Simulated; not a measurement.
## WSi2N4/WSi2N4 (MoSi2N4 type bilayer): the gap up the ladder of methods

Aim: the gap of WSi2N4/WSi2N4 (MoSi2N4 type bilayer) at several levels of theory on one structure, with the time that each takes.

Calculated with an electronic-structure code; density functionals, hybrids and G0W0, plane waves, PAW.

### Step 1. Starting point

The cell holds 14 atoms: 2 W, 8 N and 4 Si. Cell: a = 2.883 Å, b = 2.883 Å, c = 56.600 Å, α = 90.0°, β = 90.0°, γ = 120.0°. It derives from N4Si2W1. Regions: layer 1 (WSi2N4), 7 atoms (1 W, 4 N and 2 Si); layer 2 (WSi2N4), 7 atoms (1 W, 4 N and 2 Si). Vacuum lies along c.

Structure file:

```cif
data_structure
_symmetry_space_group_name_H-M 'P 1'
_symmetry_Int_Tables_number 1
_cell_length_a 2.8834
_cell_length_b 2.8834
_cell_length_c 56.6000
_cell_angle_alpha 90.000
_cell_angle_beta 90.000
_cell_angle_gamma 120.000
_cell_volume 407.53
loop_
_atom_site_label
_atom_site_type_symbol
_atom_site_fract_x
_atom_site_fract_y
_atom_site_fract_z
_atom_site_occupancy
W1 W 0.00000 0.00000 0.41405 1
N2 N 0.33333 0.66667 0.43598 1
N3 N 0.33333 0.66667 0.39209 1
Si4 Si 0.33333 0.66667 0.46660 1
Si5 Si 0.33333 0.66667 0.36144 1
N6 N 0.66667 0.33333 0.47542 1
N7 N 0.66667 0.33333 0.35247 1
W8 W 0.66667 0.33333 0.58595 1
N9 N 0.00000 0.00000 0.60791 1
N10 N 0.00000 0.00000 0.56402 1
Si11 Si 0.00000 0.00000 0.63856 1
Si12 Si 0.00000 0.00000 0.53340 1
N13 N 0.33333 0.66667 0.64753 1
N14 N 0.33333 0.66667 0.52454 1
```

The structure was relaxed with PBEsol-D3(BJ). At the settings of the band run the largest force is still 0.09 eV/Å. The runs that relaxed it are not among those shown. Spin-orbit coupling is left out unless a step names it. The Coulomb interaction is cut off across the vacuum.

The logs state that the PAW files were generated under PBE.

### Step 2. PBEsol on the 9×9×1 mesh

Levels along a band path and on the mesh show where this functional puts the band edges.

This step: DFT, PBEsol, plane waves, PAW; PAW set soft_1.

input.yaml

```yaml
crystal:
  lattice:
    - [2.8834230409, 0.0, 0.0]
    - [-1.4417115205, 2.4971176033, 0.0]
    - [0.0, 0.0, 56.6]
  atoms:
    - { symbol: W, position: [0.0, 0.0, 0.4140451112] }
    - { symbol: "N", position: [0.3333333333, 0.6666666667, 0.435976302] }
    - { symbol: "N", position: [0.3333333333, 0.6666666667, 0.3920936218] }
    - { symbol: Si, position: [0.3333333333, 0.6666666667, 0.4666023862] }
    - { symbol: Si, position: [0.3333333333, 0.6666666667, 0.3614386527] }
    - { symbol: "N", position: [0.6666666667, 0.3333333333, 0.4754239278] }
    - { symbol: "N", position: [0.6666666667, 0.3333333333, 0.3524704008] }
    - { symbol: W, position: [0.6666666667, 0.3333333333, 0.5859537125] }
    - { symbol: "N", position: [0.0, 0.0, 0.6079062639] }
    - { symbol: "N", position: [0.0, 0.0, 0.5640249847] }
    - { symbol: Si, position: [0.0, 0.0, 0.6385613066] }
    - { symbol: Si, position: [0.0, 0.0, 0.5334027474] }
    - { symbol: "N", position: [0.3333333333, 0.6666666667, 0.6475295992] }
    - { symbol: "N", position: [0.3333333333, 0.6666666667, 0.5245443974] }
  periodic: [true, true, false]
kpoints:
  mp_grid: { grid: [9, 9, 1] }
  band_path:
    path:
      - [0, 0, 0]
      - [0.5, 0, 0]
      - [0.3333333333333, 0.3333333333333, 0]
      - [0, 0, 0]
    npoints: 10
hamiltonian:
  xc: pbesol
  pseudopotentials: { kind: paw, paw: { folder: soft_1 }, xc_functional: pbe }
scf:
  occupations: { method: fermi_dirac, width: 0.02 }
  n_extra_bands: 8
output:
  eigenvalues: true
  forces: true
  stress: true
  write_density: true
  write_potential: true
  elf: true
  volumetric_format: npy
```

Launch:

```bash
$ dft run input.yaml --threads 3 --pin off --max-ram 92160MiB --backend cuda --events-out ev --progress --plain --runs-dir out --devices 1 --max-vram 13GiB
```

Numbers of over 12 decimals in the logs are rounded to 6 here.

The program printed:

```text
scf.n_extra_bands = 8 over 42 filled bands (N_el = 84.0): the run solves 50 bands
GPUs: using 1 of 1 available (devices: 1).
Engine: dft, x86_64-unknown-linux-gnu
Pseudopotentials: kind: paw
Pseudopotential: W, paw, valence charge 14, recommended cutoff 420 eV (normal), soft_1/W.paw
Pseudopotential: N, paw, valence charge 5, recommended cutoff 420 eV (normal), soft_1/N.paw
Pseudopotential: Si, paw, valence charge 4, recommended cutoff 420 eV (normal), soft_1/Si.paw
Functional definition: PBEsol
  exchange = pbesol_x
  correlation = pbesol_c
device memory: the entry about to start is reckoned to put 5.9 GiB on a device that reports 28.8 GiB free (of which the cap on the GPU budget leaves the run 13.0 GiB)
GPU FFT provider: cuFFT
GPU libraries: cuBLAS 13.8.2, cuFFT 12.4.0, cuSOLVER 12.3.4
Crystal: 14 atoms, lattice volume = 407.534 Å³
Basis set: ecut = 420 eV, 7965 PW (Γ), exchange–correlation on 40×40×768 points (8 copies of the dense FFT grid, shifted against one another)
Bands: 50, of which v1, the nominal top of the filled ones, is band 42 counted from 1 (41 counted from 0)
Symmetry: 6 space group operations
Space group: P3m1 (ITA 156), of the structure as read, at distance tolerance 7.4e-5 Å
k-points: 12 of 81 (time reversal used)
Non-local potential: W, projectors of the file, l = 0: 3, l = 1: 2, l = 2: 2, l = 3: 1
Non-local potential: N, projectors of the file, l = 0: 2, l = 1: 2, l = 2: 1
Non-local potential: Si, projectors of the file, l = 0: 2, l = 1: 2, l = 2: 1
PAW form: soft (Blöchl's): semilocal exchange-correlation on the pseudo side does not see the compensation charge
PAW frozen core: W, regenerated for the run's functional, and the local potential with it (the file was generated under x = pbe(κ = 0.804, μ = 0.219515), c = pbe(β = 0.066725))
PAW frozen core: N, regenerated for the run's functional, and the local potential with it (the file was generated under x = pbe(κ = 0.804, μ = 0.219515), c = pbe(β = 0.066725))
PAW frozen core: Si, regenerated for the run's functional, and the local potential with it (the file was generated under x = pbe(κ = 0.804, μ = 0.219515), c = pbe(β = 0.066725))
PAW one-centre angular grid: W, 590 points (default); XC on 64 Gauss nodes
PAW one-centre angular grid: N, 110 points (default); XC on 64 Gauss nodes
PAW one-centre angular grid: Si, 110 points (default); XC on 64 Gauss nodes
Initial density: superposition of atomic densities (neutral atoms: chi_scale 0, normalization atom)
Initial wavefunctions: pseudopotential atomic-orbital guess
GPU buffer pool allocated for 153600 grid points (all kernels)
GPU transforms: local potential and band sums: pruned to the plane-wave sphere, on 20×20×384
Functional: x = pbesol(κ = 0.804, μ = 0.123457), c = pbesol(β = 0.046)
SCF iter   1: F=—  HF=-26058.045128 eV  |F-HF|=—  |Δ(HF+E_count)|=         —  Δρ=1.03e-1  dr2=4.72e1  ethr=3.10e-3  ⟨swp⟩=14.6  Hψ=4878  notcnv=0
preconditioner: auto → Resta (q_TF=auto, 2.097 Å⁻¹)  ε∞=2.4  [insulator: Δε(μ)=2.371 eV  Ē_g=12.991 eV  σ=0.020 eV  W_gap=1.00  n_scr=36 (ndim 8)  ℏωp=15.2 eV  f_vac=0.642  D(μ)=0.00/eV (n_scr^D=0)  ε∞_Penn≈2.4  vacuum switching on, ρ_ref=1.2e-2 e/Å³]
SCF iter   2: F=—  HF=-26045.519422 eV  |F-HF|=—  |Δ(HF+E_count)|=    1.25e1  Δρ=4.15e-2  dr2=7.26e0  ethr=3.10e-3  ⟨swp⟩=6.4  Hψ=2469  notcnv=0  defer=30
SCF iter   3: F=—  HF=-26044.291639 eV  |F-HF|=—  |Δ(HF+E_count)|=    1.23e0  Δρ=1.81e-2  dr2=9.00e-1  ethr=3.10e-3  ⟨swp⟩=4.8  Hψ=1467  notcnv=0  defer=29
SCF iter   4: F=—  HF=-26044.142965 eV  |F-HF|=—  |Δ(HF+E_count)|=   1.49e-1  Δρ=7.30e-3  dr2=1.50e-1  ethr=1.07e-3  ⟨swp⟩=4.0  Hψ=1283  notcnv=0  defer=31
SCF iter   5: F=—  HF=-26044.121886 eV  |F-HF|=—  |Δ(HF+E_count)|=   2.11e-2  Δρ=1.36e-3  dr2=1.20e-2  ethr=1.79e-4  ⟨swp⟩=4.2  Hψ=1493  notcnv=0  defer=31
SCF iter   6: F=—  HF=-26044.120790 eV  |F-HF|=—  |Δ(HF+E_count)|=   1.10e-3  Δρ=5.01e-4  dr2=1.35e-3  ethr=1.43e-5  ⟨swp⟩=5.1  Hψ=1568  notcnv=0  defer=31
SCF iter   7: F=—  HF=-26044.121123 eV  |F-HF|=—  |Δ(HF+E_count)|=   3.34e-4  Δρ=3.31e-4  dr2=1.47e-3  ethr=1.60e-6  ⟨swp⟩=4.0  Hψ=1520  notcnv=0  defer=31
SCF iter   8: F=—  HF=-26044.121053 eV  |F-HF|=—  |Δ(HF+E_count)|=   7.01e-5  Δρ=9.93e-5  dr2=5.70e-5  ethr=1.60e-6  ⟨swp⟩=2.7  Hψ=893  notcnv=0  defer=31
SCF iter   9: F=—  HF=-26044.121350 eV  |F-HF|=—  |Δ(HF+E_count)|=   2.97e-4  Δρ=4.30e-5  dr2=1.21e-5  ethr=6.79e-8  ⟨swp⟩=3.4  Hψ=1463  notcnv=0  defer=31
SCF iter  10: F=—  HF=-26044.121350 eV  |F-HF|=—  |Δ(HF+E_count)|=   3.07e-7  Δρ=1.44e-5  dr2=1.32e-6  ethr=1.44e-8  ⟨swp⟩=2.9  Hψ=1180  notcnv=0  defer=31
SCF iter  11: F=—  HF=-26044.121350 eV  |F-HF|=—  |Δ(HF+E_count)|=   2.21e-7  Δρ=7.37e-6  dr2=6.52e-7  ethr=1.58e-9  ⟨swp⟩=3.7  Hψ=1534  notcnv=0  defer=31
SCF iter  12: F=—  HF=-26044.121350 eV  |F-HF|=—  |Δ(HF+E_count)|=   6.82e-9  Δρ=3.86e-6  dr2=1.61e-7  ethr=7.76e-10  ⟨swp⟩=2.5  Hψ=952  notcnv=0  defer=31
SCF iter  13: F=-26044.121350 eV  HF=-26044.121350 eV  |F-HF|=6.27e-9  |Δ(HF+E_count)|=   8.15e-9  Δρ=1.45e-6  dr2=9.54e-9  ethr=1.19e-10  ⟨swp⟩=36.2  Hψ=8889  notcnv=0
SCF 1 converged in 13 iterations: F = -26044.121350 eV  dr2 = 9.54e-9
  Residual-converged pass: ⟨swp⟩=1.2  Hψ=654  notcnv=0  max |occ|·‖R‖ = 7.0e-9 eV (tolerance 1.0e-8 eV)  dr2=9.54e-9  dr2_onsite=2.84e-10  max |Δocc| = 0.0e0
[...]
device memory: the entry about to start is reckoned to put 4.2 GiB on a device that reports 30.4 GiB free (of which the cap on the GPU budget leaves the run 13.0 GiB)
NSCF: frozen V_eff on 31 k-points
WARN: The output density's exchange-correlation potential varies sharply where the density is thin. Do not read a vacuum level from v_tot or v_xc, or from such a field of the output density. On a cell that repeats whose density bears no net charge and no dipole along the vacuum's axis use v_es (v_loc + v_h of the components); under efield.dipole_correction with no amplitude use v_es + v_field, which holds any externa [...]
SCF converged after 13 iterations
Free energy (F): -26044.121350 eV
Harris-Foulkes:  -26044.121350 eV  (|F-HF|=6.27e-9)
Internal energy: -26044.121350 eV  (E = F + TS)
E sigma→0 (E₀):  -26044.121350 eV
Fermi energy:    -4.127017 eV
--- Per-component energies (eV) ---
  E_band       = -1731.329412
  E_kinetic    = 2077.025817
  E_local      = -710714.376610  (includes V_loc(G=0)·N_el)
  E_nonlocal   = 320.519188
  E_hartree    = 354176.929576
  E_xc         = -1237.889051
  E_vxc        = -1268.073896  (∫ρ·V_xc dr)
  E_paw        = -19881.971970  (= ΣΔE_a)
  E_vpaw       = -500.270378  (= ΣTr[D̂ρ^β])
  E_aug_tail   = 0.007221  (compensation charges beyond the density's cutoff)
  E_ewald      = 349214.839730
  E_core_change = 0.794749  (= ΣΔE_core)
  E_smearing   = -0.000000  (= −TS)
  E_closure    = 0.000000  (closes the sum)
  Σ components = -26044.121350   (vs F -26044.121350, Δ=0.00e0)
--- Forces (eV/Å), atoms counted from 1 ---
  atom   1  W     -0.00000000     0.00000000    -0.03623820
  atom   2  N      0.00000000    -0.00000000     0.00720554
  atom   3  N      0.00000000    -0.00000000    -0.02210578
  atom   4  Si     0.00000000    -0.00000000    -0.00238571
  atom   5  Si     0.00000000    -0.00000000    -0.08671020
  atom   6  N     -0.00000000     0.00000000     0.00388965
  atom   7  N     -0.00000000     0.00000000    -0.03786813
  atom   8  W     -0.00000000    -0.00000000     0.03622488
  atom   9  N      0.00000000    -0.00000000     0.02211038
  atom  10  N      0.00000000    -0.00000000    -0.00710498
  atom  11  Si     0.00000000    -0.00000000     0.08669623
  atom  12  Si     0.00000000    -0.00000000     0.00208302
  atom  13  N     -0.00000000     0.00000000     0.03787253
  atom  14  N     -0.00000000     0.00000000    -0.00366179
  max |Σ_I F_I| component: 7.44e-6 eV/Å
--- 2D stress c σ (N/m, compression-positive) ---
        7.391533       0.000000       0.000000
        0.000000       7.391533       0.000000
        0.000000       0.000000       0.000000
  P = ½ c Tr σ = 7.3915 N/m
--- Band table (eV; the first three rows and the last of 12) ---
  k-point 0: bands = [... 38 lower, -7.9465, -7.4665, -5.2784, -5.0371, -2.3275, -2.3275, -2.1097, -2.1097, ... 4 higher]
  k-point 1: bands = [... 38 lower, -7.8077, -7.4173, -5.5770, -5.3556, -2.5212, -2.3245, -2.2896, -2.1064, ... 4 higher]
  k-point 2: bands = [... 38 lower, -7.9442, -7.5075, -6.4002, -6.1821, -2.3534, -2.2260, -2.1227, -2.0076, ... 4 higher]
  k-point 11: bands = [... 38 lower, -7.8895, -7.6747, -5.6413, -5.4221, -3.2030, -2.9842, -0.5420, -0.3108, ... 4 higher]
  ° read free of the cell's end (the report's vacuum.weakly_bound_levels)
```

Elapsed: 13 s, on 1 × NVIDIA H100 80GB HBM3 (shared by 6 runs) with 3 threads of AMD EPYC 7R13 (Zen 3), shared host; peak memory 1.1 GiB; 26 s of CPU time.

This step gave:

| Item | Value |
| --- | --- |
| filled bands | 42 |
| gap | 1.834 eV |
| valence top at | Γ |
| conduction bottom at | K |
| least direct gap | 2.219 eV |
| cell height | 56.6 Å |
| thickness between outer atoms | 16.70 Å |
| ionisation potential (top face) | 4.927 eV |
| electron affinity (top face) | 3.093 eV |

Over mesh and path the gap is 1.834 eV, from k = Γ to k = (0.333, 0.333, 0.000). The least direct gap found is 2.219 eV, at k = (0.333, 0.333, 0.000). The program's warnings for this run: xc potential rough in thin density.

### Step 3. PBEsol+SOC on the 9×9×1 mesh

This run has two-component orbitals with spin-orbit coupling.

This step: DFT, PBEsol with spin-orbit coupling, plane waves, PAW; PAW set soft_1.

Changes to input.yaml since step 2:

```diff
@@ -24,14 +24,13 @@
   band_path:
-    path:
-      - [0, 0, 0]
-      - [0.5, 0, 0]
-      - [0.3333333333333, 0.3333333333333, 0]
-      - [0, 0, 0]
-    npoints: 10
+    path: [[0.0, 0.0, 0.0], [0.5, 0.0, 0.0], [0.3333333333, 0.3333333333, 0.0]]
+    npoints: 1
 hamiltonian:
   xc: pbesol
-  pseudopotentials: { kind: paw, paw: { folder: soft_1 }, xc_functional: pbe }
+  pseudopotentials: { kind: paw_fr, paw: { folder: soft_1 }, xc_functional: pbe }
 scf:
-  occupations: { method: fermi_dirac, width: 0.02 }
-  n_extra_bands: 8
+  occupations: { method: fixed }
+  n_extra_bands: 16
+magnetization:
+  noncollinear: true
+  spin_orbit: true
 output:
```

The program printed:

```text
[...]
GPUs: using 1 of 1 available (devices: 1).
[...]
non-collinear run that drives no moment, with spin-orbit: no starting moment large enough to seed its density (crystal.atoms[].spin), no starting occupations that ask for one, no magnetisation constraint and no magnetic field, so the semilocal B_xc is pinned to zero
[...]
GPU FFT provider: cuFFT
GPU libraries: cuBLAS 13.8.2, cuFFT 12.4.0, cuSOLVER 12.3.4
Crystal: 14 atoms, lattice volume = 407.534 Å³
Basis set: ecut = 420 eV, 7965 PW (Γ), exchange–correlation on 40×40×768 points (8 copies of the dense FFT grid, shifted against one another)
Bands: 100, of which v1, the nominal top of the filled ones, is band 84 counted from 1 (83 counted from 0)
Symmetry: 6 space group operations + 6 with time reversal
[...]
k-points: 12 of 81 (time reversal used)
[...]
atom  12  Si     0.00000000    -0.00000000     0.00509376
  atom  13  N     -0.00000000     0.00000000     0.03840054
  atom  14  N     -0.00000000     0.00000000    -0.00421806
  max |Σ_I F_I| component: 3.61e-5 eV/Å
--- 2D stress c σ (N/m, compression-positive) ---
        7.192324       0.000000       0.000000
        0.000000       7.192324       0.000000
        0.000000       0.000000       0.000000
  P = ½ c Tr σ = 7.1923 N/m
--- Band table (eV; the first three rows and the last of 12) ---
  k-point 0: bands = [... 80 lower, -5.2781, -5.2781, -5.0371, -5.0371, -2.5110, -2.5110, -2.2930, -2.2930, ... 12 higher]
  k-point 1: bands = [... 80 lower, -5.5741, -5.5728, -5.3526, -5.3513, -2.6248, -2.6173, -2.4003, -2.3960, ... 12 higher]
  k-point 2: bands = [... 80 lower, -6.3903, -6.3876, -6.1718, -6.1698, -2.4758, -2.4672, -2.2526, -2.2480, ... 12 higher]
  k-point 11: bands = [... 80 lower, -5.8338, -5.6145, -5.4352, -5.2158, -3.2168, -3.2089, -2.9978, -2.9899, ... 12 higher]
  ° read free of the cell's end (the report's vacuum.weakly_bound_levels)
[key lines of the parts left out:]
SCF converged after 12 iterations
Magnetization: |M| = 0.0000 μB,  M = (+0.0000, +0.0000, +0.0000) μB
Free energy (F): -26092.383370 eV
Fermi energy:    -5.037122 eV
```

It took 11 s on 1 × NVIDIA H100 80GB HBM3 (shared by 6 runs) with 3 threads; peak memory 1.4 GiB; 22 s of CPU time.

Numbers from this step:

```
gap                             : 1.820 eV
valence top at                  : Γ
conduction bottom at            : K
least direct gap                : 1.999 eV
cell height                     : 56.6 Å
thickness between outer atoms   : 16.70 Å
ionisation potential (top face) : 4.927 eV
electron affinity (top face)    : 3.107 eV
```

Over mesh and listed points the gap is 1.820 eV, from k = Γ to k = (0.333, 0.333, 0.000). The least direct gap found is 1.999 eV, at k = (0.333, 0.333, 0.000). PBEsol+SOC against PBEsol: 1.820 − 1.834 = −0.014 eV, with the same mesh, set of files (read in its fully relativistic form for the spin-orbit run) and cutoff, and both edges at the same k points. The spin-orbit run sees mesh and listed points alone, so its gap is an upper bound: the coupling can move an edge off these points, the more so as this crystal has no centre of inversion, and the change over the zone, its sign included where it is small, is not known. The program's warnings for this run: xc potential rough in thin density.

### Step 4. HSE06 on the 9×9×1 mesh

HSE06 mixes in a quarter of exact exchange at short range.

This step: DFT, HSE06, plane waves, PAW; PAW set soft_1.

Changes to input.yaml since step 3:

```diff
@@ -27,14 +27,9 @@
 hamiltonian:
-  xc: pbesol
-  pseudopotentials: { kind: paw_fr, paw: { folder: soft_1 }, xc_functional: pbe }
+  xc: hse06
+  pseudopotentials: { kind: paw, paw: { folder: soft_1 } }
 scf:
   occupations: { method: fixed }
-  n_extra_bands: 16
-magnetization:
-  noncollinear: true
-  spin_orbit: true
+  n_extra_bands: 8
 output:
   eigenvalues: true
-  forces: true
-  stress: true
   write_density: true
```

The program printed:

```text
[...]
GPUs: using 1 of 1 available (devices: 1).
[...]
davidson cushion auto → on  (no smearing: the cushion is to keep the highest requested band from converging to the state above it; pin scf.eigensolver.cushion to override)
[...]
GPU FFT provider: cuFFT
GPU libraries: cuBLAS 13.8.2, cuFFT 12.4.0, cuSOLVER 12.3.4
Crystal: 14 atoms, lattice volume = 407.534 Å³
Basis set: ecut = 420 eV, 7965 PW (Γ)
[...]
k-point 0: bands = [... 38 lower, -8.7523, -8.3569, -5.6881, -5.4630, -1.9021, -1.9021, -1.6983, -1.6983, ... 4 higher]
  k-point 1: bands = [... 38 lower, -8.6775, -8.3088, -6.0364, -5.8288, -2.0819, -1.9021, -1.8650, -1.6981, ... 4 higher]
  k-point 2: bands = [... 38 lower, -8.8426, -8.4083, -6.9290, -6.7248, -1.9188, -1.7967, -1.7016, -1.5923, ... 4 higher]
  k-point 11: bands = [... 38 lower, -8.8144, -8.6141, -6.0473, -5.8421, -3.0199, -2.8151, 0.1044, 0.3541, ... 4 higher]
  the weakly bound empty levels are not read free of the cell's end (exact_exchange)
[key lines of the parts left out:]
Free energy (F): -26403.585931 eV
Fermi energy:    -5.463019 eV
```

The job ended after 1.8 min (1 × NVIDIA H100 80GB HBM3 (shared by 6 runs) with 3 threads; peak memory 2.6 GiB).

Numbers from this step:

```yaml
gap: 2.443 eV
valence_top_at: Γ
conduction_bottom_at: K
least_direct_gap: 2.822 eV
ionisation_potential_top_face: 5.360 eV
electron_affinity_top_face: 2.917 eV
exact_exchange_fraction: 0.25
```

Over mesh and listed points the gap is 2.443 eV, from k = Γ to k = (0.333, 0.333, 0.000). The least direct gap found is 2.822 eV, at k = (0.333, 0.333, 0.000). HSE06 against PBEsol: 2.443 − 1.834 = +0.609 eV, with the same mesh, files and cutoff, and both edges at the same k points. The program's warnings for this run: xc potential rough in thin density.

(Continued in part 2 of 2.)

[Paths, hosts, dates, memory and timing lines, banners, echoed tables and standing remarks are left out of the program output.]

[Logs are printed without paths, hosts, clocks, repeated set-up lines and the standing remarks that a program may print on its own settings, such as how far it seeks lower states.]

[Runs of the session that timed out or met a known fault of the program may be left out.]

[Cells called generated may have been cut or substituted from an entry of the Crystallography Open Database or the Materials Project.]

[Hosts, paths, dates, database ids (printed as entryN), source tags and the programs' standing remarks are cut or masked in the printed files.]
